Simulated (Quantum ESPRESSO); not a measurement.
# Band extrema and thermoelectric coefficients of AlGaN2 ([0001] superlattice of 1 + 1 bilayers, cell built by hand), part 3 of 6

Wanted: the gap, valleys, effective masses and constant-relaxation-time transport of AlGaN2 ([0001] superlattice of 1 + 1 bilayers, cell built by hand).

Quantum ESPRESSO 7.5; DFT PBEsol, scalar-relativistic, plane waves, GBRV ultrasoft pseudopotentials.

So far, gap on the ground-state mesh (eV): step 2 (a first look on a coarse mesh) 2.81; step 3 (relaxing the structure) 2.82. The relaxed cell has a = 3.147, c = 5.098 Å (conventional setting).

The structure was built from a prototype and need not be the compound's stable phase.

## (4) Ground state

The self-consistent density of the unstrained cell, on which its band runs build.

Contents of scf.in:

```
&control
   calculation = 'scf'
   prefix = 'x'
   outdir = './tmp'
   pseudo_dir = './pseudo'
   tprnfor = .true.
   tstress = .true.
/
&system
   ibrav = 0
   nat = 4
   ntyp = 3
   ecutwfc = 45.0
   ecutrho = 270.0
   occupations = 'fixed'
   nbnd = 18
/
&electrons
   conv_thr = 1.0d-12
   mixing_beta = 0.7
   electron_maxstep = 100
/
ATOMIC_SPECIES
 Ga     69.7230  Ga.upf
 Al     26.9815  Al.upf
 N      14.0070  N.upf
CELL_PARAMETERS angstrom
     3.146605959    0.000000000    0.000000000
    -1.573302979    2.725040696    0.000000000
     0.000000000    0.000000000    5.097526255
ATOMIC_POSITIONS crystal
 Ga     0.333333333   0.666666667  -0.000612834
 Al     0.666666667   0.333333333   0.497128563
 N      0.333333333   0.666666667   0.384080093
 N      0.666666667   0.333333333   0.869404178
K_POINTS automatic
 9 9 4 0 0 0
```

Run with:

```console
OMP_NUM_THREADS=1 mpirun -n 4 pw.x -nk 4 -in scf.in > scf.out
```

What it wrote:

```text
[banner, memory and clock lines left out]
Program PWSCF v.7.5

     Message from routine setup:
     using ibrav=0 with symmetry is DISCOURAGED, use correct ibrav instead

     G-vector sticks info

     bravais-lattice index     =            0
     lattice parameter (alat)  =       5.9462  a.u.
     unit-cell volume          =     294.9656 (a.u.)^3
     number of atoms/cell      =            4
     number of atomic types    =            3
     number of electrons       =        32.00
     number of Kohn-Sham states=           18
     kinetic-energy cutoff     =      45.0000  Ry
     charge density cutoff     =     270.0000  Ry
     scf convergence threshold =      1.0E-12
     mixing beta               =       0.7000
     number of iterations used =            8  plain     mixing
     Exchange-correlation= SLA  PW   PSX  PSC
                           (   1   4  10   8   0   0   0)

     celldm(1)=   5.946223  celldm(2)=   0.000000  celldm(3)=   0.000000
     celldm(4)=   0.000000  celldm(5)=   0.000000  celldm(6)=   0.000000

     crystal axes: (cart. coord. in units of alat)
               a(1) = (   1.000000   0.000000   0.000000 )
               a(2) = (  -0.500000   0.866025   0.000000 )
               a(3) = (   0.000000   0.000000   1.620008 )

     reciprocal axes: (cart. coord. in units 2 pi/alat)
               b(1) = (  1.000000  0.577350 -0.000000 )
               b(2) = (  0.000000  1.154701  0.000000 )
               b(3) = (  0.000000 -0.000000  0.617281 )

     PseudoPot. # 1 for Ga read from file:
     ./pseudo/Ga.upf
     Pseudo is Ultrasoft + core correction, Zval = 19.0
     Using radial grid of  871 points,  6 beta functions with:
                l(1) =   0
                l(2) =   0
                l(3) =   1
                l(4) =   1
                l(5) =   2
                l(6) =   2
     Q(r) pseudized with  8 coefficients,  rinner =    1.250   1.250   1.250
                                                       1.250   1.250

     PseudoPot. # 2 for Al read from file:
     ./pseudo/Al.upf
     Pseudo is Ultrasoft + core correction, Zval =  3.0
     Using radial grid of  893 points,  3 beta functions with:
                l(1) =   0
                l(2) =   1
                l(3) =   2
     Q(r) pseudized with  8 coefficients,  rinner =    0.900   0.900   0.900
                                                       0.900   0.900

     PseudoPot. # 3 for N  read from file:
     ./pseudo/N.upf
     Pseudo is Ultrasoft + core correction, Zval =  5.0
     Using radial grid of  729 points,  4 beta functions with:
                l(1) =   0
                l(2) =   0
                l(3) =   1
                l(4) =   1
     Q(r) pseudized with  8 coefficients,  rinner =    0.900   0.900   0.900

     atomic species   valence    mass     pseudopotential
     Ga               19.00    69.72300     Ga( 1.00)
     Al                3.00    26.98150     Al( 1.00)
     N                 5.00    14.00700     N ( 1.00)

      6 Sym. Ops. (no inversion) found

   Cartesian axes

     site n.     atom                  positions (alat units)
         1        Ga     tau(   1) = (  -0.0000000   0.5773503  -0.0009928  )
         2        Al     tau(   2) = (   0.5000000   0.2886751   0.8053522  )
         3        N      tau(   3) = (  -0.0000000   0.5773503   0.6222128  )
         4        N      tau(   4) = (   0.5000000   0.2886751   1.4084416  )

     number of k points=    43
                       cart. coord. in units 2pi/alat
        k(    1) = (   0.0000000   0.0000000   0.0000000), wk =   0.0061728
        k(    2) = (   0.0000000   0.0000000   0.1543202), wk =   0.0123457
        k(    3) = (   0.0000000   0.0000000  -0.3086405), wk =   0.0061728
        k(    4) = (   0.0000000   0.1283001   0.0000000), wk =   0.0370370
        k(    5) = (   0.0000000   0.1283001   0.1543202), wk =   0.0370370
        k(    6) = (   0.0000000   0.1283001  -0.3086405), wk =   0.0370370
        k(    7) = (   0.0000000   0.2566001   0.0000000), wk =   0.0370370
        k(    8) = (   0.0000000   0.2566001   0.1543202), wk =   0.0370370
        k(    9) = (   0.0000000   0.2566001  -0.3086405), wk =   0.0370370
        k(   10) = (   0.0000000   0.3849002   0.0000000), wk =   0.0370370
        k(   11) = (   0.0000000   0.3849002   0.1543202), wk =   0.0370370
        k(   12) = (   0.0000000   0.3849002  -0.3086405), wk =   0.0370370
        k(   13) = (   0.0000000   0.5132002   0.0000000), wk =   0.0370370
        k(   14) = (   0.0000000   0.5132002   0.1543202), wk =   0.0370370
        k(   15) = (   0.0000000   0.5132002  -0.3086405), wk =   0.0370370
        k(   16) = (   0.1111111   0.1924501   0.0000000), wk =   0.0370370
[...]
k(   36) = (   0.3333333   0.5773503  -0.3086405), wk =   0.0123457
        k(   37) = (   0.0000000  -0.1283001   0.1543202), wk =   0.0370370
        k(   38) = (   0.0000000  -0.2566001   0.1543202), wk =   0.0370370
        k(   39) = (   0.0000000  -0.3849002   0.1543202), wk =   0.0370370
        k(   40) = (   0.0000000  -0.5132002   0.1543202), wk =   0.0370370
        k(   41) = (  -0.1111111  -0.3207501   0.1543202), wk =   0.0740741
        k(   42) = (  -0.1111111  -0.4490502   0.1543202), wk =   0.0740741
        k(   43) = (  -0.2222222  -0.5132002   0.1543202), wk =   0.0740741

     Dense  grid:    22155 G-vectors     FFT dimensions: (  32,  32,  54)

     Smooth grid:    11981 G-vectors     FFT dimensions: (  25,  25,  45)

     Initial potential from superposition of free atoms

     starting charge      30.9976, renormalised to      32.0000
     Starting wfcs are   24 randomized atomic wfcs

     per-process dynamical memory:    27.0 Mb

     Self-consistent Calculation

     iteration #  1     ecut=    45.00 Ry     beta= 0.70
     Davidson diagonalization with overlap
     ethr =  1.00E-02,  avg # of iterations =  2.4

     total energy              =    -460.34792462 Ry
     estimated scf accuracy    <       3.22335525 Ry

     iteration #  2     ecut=    45.00 Ry     beta= 0.70
     Davidson diagonalization with overlap
     ethr =  1.00E-02,  avg # of iterations =  2.1

     total energy              =    -461.62227204 Ry
     estimated scf accuracy    <       3.15800461 Ry

     iteration #  3     ecut=    45.00 Ry     beta= 0.70
     Davidson diagonalization with overlap
     ethr =  9.87E-03,  avg # of iterations =  2.0

     total energy              =    -462.12736186 Ry
     estimated scf accuracy    <       0.09028922 Ry

     iteration #  4     ecut=    45.00 Ry     beta= 0.70
     Davidson diagonalization with overlap
[...]
total energy              =    -462.13871245 Ry
     estimated scf accuracy    <       0.00000001 Ry

     iteration # 11     ecut=    45.00 Ry     beta= 0.70
     Davidson diagonalization with overlap
     ethr =  3.64E-11,  avg # of iterations =  3.3

     total energy              =    -462.13871245 Ry
     estimated scf accuracy    <          9.3E-10 Ry

     iteration # 12     ecut=    45.00 Ry     beta= 0.70
     Davidson diagonalization with overlap
     ethr =  2.92E-12,  avg # of iterations =  2.6

     total energy              =    -462.13871245 Ry
     estimated scf accuracy    <          5.0E-11 Ry

     iteration # 13     ecut=    45.00 Ry     beta= 0.70
     Davidson diagonalization with overlap
     ethr =  1.58E-13,  avg # of iterations =  2.8

     End of self-consistent calculation

          k = 0.0000 0.0000 0.0000 (  1509 PWs)   bands (ev):

   -83.2138 -83.2127 -83.2127  -6.6464  -5.3165  -4.0877  -4.0877  -3.8063
    -3.8063  -3.0335   2.3459   7.9161   7.9161   8.9183   9.0262   9.0262
    11.8508  14.4582

          k = 0.0000 0.0000 0.1543 (  1521 PWs)   bands (ev):

   -83.2138 -83.2130 -83.2130  -6.4533  -5.4229  -4.0878  -4.0878  -3.8070
    -3.8070  -3.4200   3.2569   7.6266   8.0063   8.0063   8.9290   8.9290
    12.8830  14.5800

          k = 0.0000 0.0000-0.3086 (  1520 PWs)   bands (ev):

   -83.2141 -83.2128 -83.2128  -6.1326  -5.6601  -4.0879  -4.0879  -3.8077
    -3.8077  -3.7546   4.8055   5.8980   8.1215   8.1215   8.8067   8.8067
    13.8794  14.5875

          k = 0.0000 0.1283 0.0000 (  1499 PWs)   bands (ev):

   -83.2134 -83.2129 -83.2127  -6.5082  -5.2732  -4.0658  -4.0636  -3.8257
    -3.8071  -2.9540   2.5313   7.1746   7.7255   8.1210   8.8517   8.9164
    12.6387  15.0914

          k = 0.0000 0.1283 0.1543 (  1510 PWs)   bands (ev):

   -83.2136 -83.2131 -83.2128  -6.3258  -5.3585  -4.0657  -4.0637  -3.8293
    -3.8079  -3.3313   3.3832   7.1505   7.5139   7.8267   8.5008   8.7998
    13.3824  15.1814

          k = 0.0000 0.1283-0.3086 (  1514 PWs)   bands (ev):

   -83.2139 -83.2130 -83.2128  -6.0402  -5.5428  -4.0639  -4.0596  -3.8492
    -3.8085  -3.6596   4.7965   5.8402   7.6590   7.9988   8.1835   8.6054
    14.3706  15.0017

          k = 0.0000 0.2566 0.0000 (  1511 PWs)   bands (ev):

   -83.2136 -83.2135 -83.2130  -6.1488  -5.1655  -4.0065  -3.9801  -3.8494
    -3.8040  -2.7490   3.0598   5.6050   6.6688   7.2858   8.5139   8.6452
    13.8169  15.7163

          k = 0.0000 0.2566 0.1543 (  1508 PWs)   bands (ev):

   -83.2136 -83.2133 -83.2130  -6.0043  -5.1972  -4.0067  -3.9878  -3.8421
    -3.8047  -3.0897   3.6325   5.9174   6.2819   7.4254   8.1803   8.4666
    14.0000  15.7187

          k = 0.0000 0.2566-0.3086 (  1500 PWs)   bands (ev):

[...]
14.6908  15.0825

          k = 0.0000 0.3849 0.0000 (  1509 PWs)   bands (ev):

[...]
14.4435  15.1396

          k = 0.0000 0.3849 0.1543 (  1506 PWs)   bands (ev):

[...]
14.0245  14.9060

          k = 0.0000 0.3849-0.3086 (  1498 PWs)   bands (ev):

[...]
14.0710  14.4420

          k = 0.0000 0.5132 0.0000 (  1515 PWs)   bands (ev):

[...]
14.1951  14.8349

          k = 0.0000 0.5132 0.1543 (  1504 PWs)   bands (ev):

[...]
13.6354  14.4645

          k = 0.0000 0.5132-0.3086 (  1498 PWs)   bands (ev):

[...]
k = 0.1111 0.1925 0.0000 (  1511 PWs)   bands (ev):

[...]
k = 0.1111 0.1925 0.1543 (  1511 PWs)   bands (ev):

[...]
k = 0.1111 0.1925-0.3086 (  1524 PWs)   bands (ev):

[...]
k = 0.1111 0.3208 0.0000 (  1507 PWs)   bands (ev):

[...]
k = 0.1111 0.3208 0.1543 (  1508 PWs)   bands (ev):

[...]
k = 0.1111 0.3208-0.3086 (  1510 PWs)   bands (ev):

[...]
k = 0.1111 0.4491 0.0000 (  1507 PWs)   bands (ev):

[...]
k = 0.1111 0.4491 0.1543 (  1501 PWs)   bands (ev):

[...]
k = 0.1111 0.4491-0.3086 (  1502 PWs)   bands (ev):

[...]
k = 0.1111 0.5774 0.0000 (  1492 PWs)   bands (ev):

[...]
k = 0.1111 0.5774 0.1543 (  1505 PWs)   bands (ev):

[...]
k = 0.1111 0.5774-0.3086 (  1486 PWs)   bands (ev):

[...]
k = 0.2222 0.3849 0.0000 (  1502 PWs)   bands (ev):

[...]
k = 0.2222 0.3849 0.1543 (  1498 PWs)   bands (ev):

[...]
k = 0.2222 0.3849-0.3086 (  1500 PWs)   bands (ev):

[...]
k = 0.2222 0.5132 0.0000 (  1497 PWs)   bands (ev):

[...]
k = 0.2222 0.5132 0.1543 (  1495 PWs)   bands (ev):

[...]
k = 0.2222 0.5132-0.3086 (  1496 PWs)   bands (ev):

[...]
k = 0.3333 0.5774 0.0000 (  1470 PWs)   bands (ev):

[...]
k = 0.3333 0.5774 0.1543 (  1482 PWs)   bands (ev):

[...]
k = 0.3333 0.5774-0.3086 (  1494 PWs)   bands (ev):

[...]
15.5357  15.8667

          k = 0.0000-0.1283 0.1543 (  1510 PWs)   bands (ev):

[...]
13.3971  15.1779

          k = 0.0000-0.2566 0.1543 (  1508 PWs)   bands (ev):

[...]
14.0047  15.9881

          k = 0.0000-0.3849 0.1543 (  1506 PWs)   bands (ev):

[...]
13.7487  15.3472

          k = 0.0000-0.5132 0.1543 (  1504 PWs)   bands (ev):

   -83.2141 -83.2136 -83.2133  -5.5590  -4.7905  -3.9728  -3.9371  -3.7554
    -3.3034  -2.5356   2.7116   3.8059   5.8601   6.7692   7.6249   7.8947
    13.4257  14.6918

          k =-0.1111-0.3208 0.1543 (  1508 PWs)   bands (ev):

   -83.2138 -83.2135 -83.2131  -5.7909  -5.0455  -3.9894  -3.9097  -3.8393
    -3.7259  -2.8918   3.7491   4.9967   5.8061   6.8682   7.8586   8.2198
    14.3984  15.7495

          k =-0.1111-0.4491 0.1543 (  1501 PWs)   bands (ev):

   -83.2139 -83.2136 -83.2132  -5.5856  -4.8356  -3.9667  -3.9326  -3.7899
    -3.4175  -2.5767   3.1641   4.0948   5.7039   6.4416   7.4597   7.8813
    14.0186  15.4183

          k =-0.2222-0.5132 0.1543 (  1495 PWs)   bands (ev):

   -83.2139 -83.2135 -83.2134  -5.5031  -4.7212  -3.9785  -3.9078  -3.8134
    -3.2173  -2.3005   3.1020   3.9936   5.0396   6.3110   6.6253   7.5495
    14.5714  15.9462

     highest occupied, lowest unoccupied level (ev):     9.0262   11.8508

!    total energy              =    -462.13871245 Ry
     estimated scf accuracy    <          2.7E-13 Ry

     The total energy is the sum of the following terms:
     one-electron contribution =    -413.56697654 Ry
     hartree contribution      =     223.66276701 Ry
     xc contribution           =     -63.26652133 Ry
     ewald contribution        =    -208.96798159 Ry

     convergence has been achieved in  13 iterations

     Forces acting on atoms (cartesian axes, Ry/au):

     atom    1 type  1   force =     0.00000000    0.00000000   -0.00000615
     atom    2 type  2   force =     0.00000000    0.00000000    0.00001133
     atom    3 type  3   force =     0.00000000    0.00000000   -0.00000566
     atom    4 type  3   force =     0.00000000    0.00000000    0.00000048

     Total force =     0.000014     Total SCF correction =     0.000005
     SCF correction compared to forces is large: reduce conv_thr to get better values

     Computing stress (Cartesian axis) and pressure

          total   stress  (Ry/bohr**3)                   (kbar)     P=       -0.03
  -0.00000024   0.00000000   0.00000000           -0.04        0.00        0.00
   0.00000000  -0.00000024  -0.00000000            0.00       -0.04       -0.00
   0.00000000   0.00000000  -0.00000016            0.00        0.00       -0.02

     XML data file, charge density, pseudopotentials, collected wavefunctions
```

Run time: 11 s. Hardware: 4 MPI ranks of Intel Xeon at 2.70GHz, shared host; peak memory 0.08 GiB.

Numbers from this step:

- pressure: -0.003333 GPa

At this level the gap is 2.82 eV on the k-mesh of the self-consistent run, which can miss the band edges.

[end of part 3 of 6]

[Launcher and loader lines and one remark on files are left out of these logs.]

[Logs are printed without paths, hosts, clocks, repeated set-up lines and the standing remarks that a program may print on its own settings, such as how far it seeks lower states.]

[Hosts, paths, dates, database ids (printed as entryN), source tags and the programs' standing remarks are cut or masked in the printed files.]
